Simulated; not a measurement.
Some values are withheld and marked by numbers in brackets.

## Lattice dynamics of Ca2C (model cell, started as cuprite)

The structure is cubic, space group Pn-3m (No. 224). The conventional cell has a = 5.492 Å, b = 5.492 Å, c = 5.492 Å, α = 90.00°, β = 90.00°, γ = 90.00°. Nearest to C lie 4 Ca at 2.38 Å. Nearest to Ca lie 2 C at 2.38 Å. Farther neighbours are not listed.

| Quantity | Value |
| --- | --- |
| method | DFT PBEsol, scalar-relativistic, plane waves, PAW |
| program | unnamed code |
| settings of one run | cutoff 420 eV, 6×6×6 k-mesh, Methfessel-Paxton occupations, smearing width 0.15 eV |
| cost | 4 runs, 24 s in all on 8 threads of Arm Neoverse V1, shared host (the runs of this entry) |
| notes | The structure was built from a prototype and need not be the compound’s stable phase. With no gap, or one that is small against the smearing, the frequencies hang on the k mesh and the smearing, most of all near Kohn anomalies. The starting cell was built on a prototype and not taken from a measurement, so the phase need not exist. These are harmonic frequencies at zero temperature: anharmonic shifts, linewidths and thermal expansion are left out. |
| space group after relaxation (within 0.01 Å) | Pn-3m |
| volume per atom | 27.6 Å³ |
| electronic character | no gap on this mesh |
| highest optical mode at the zone centre (no LO-TO term) | 400 cm⁻¹ |
| lowest optical zone-centre mode | [1] |
| imaginary modes at Γ (the only wavevector solved) | yes |

Q: Give the missing entries.

[1] lowest optical zone-centre mode (Ca2C (model cell, started as cuprite)): -155 cm⁻¹. A zone-centre mode is imaginary (155.2i cm⁻¹), so this structure is not a minimum of the energy.

[Hosts, paths, dates, database ids (printed as entryN), source tags and the programs' standing remarks are cut or masked in the printed files.]
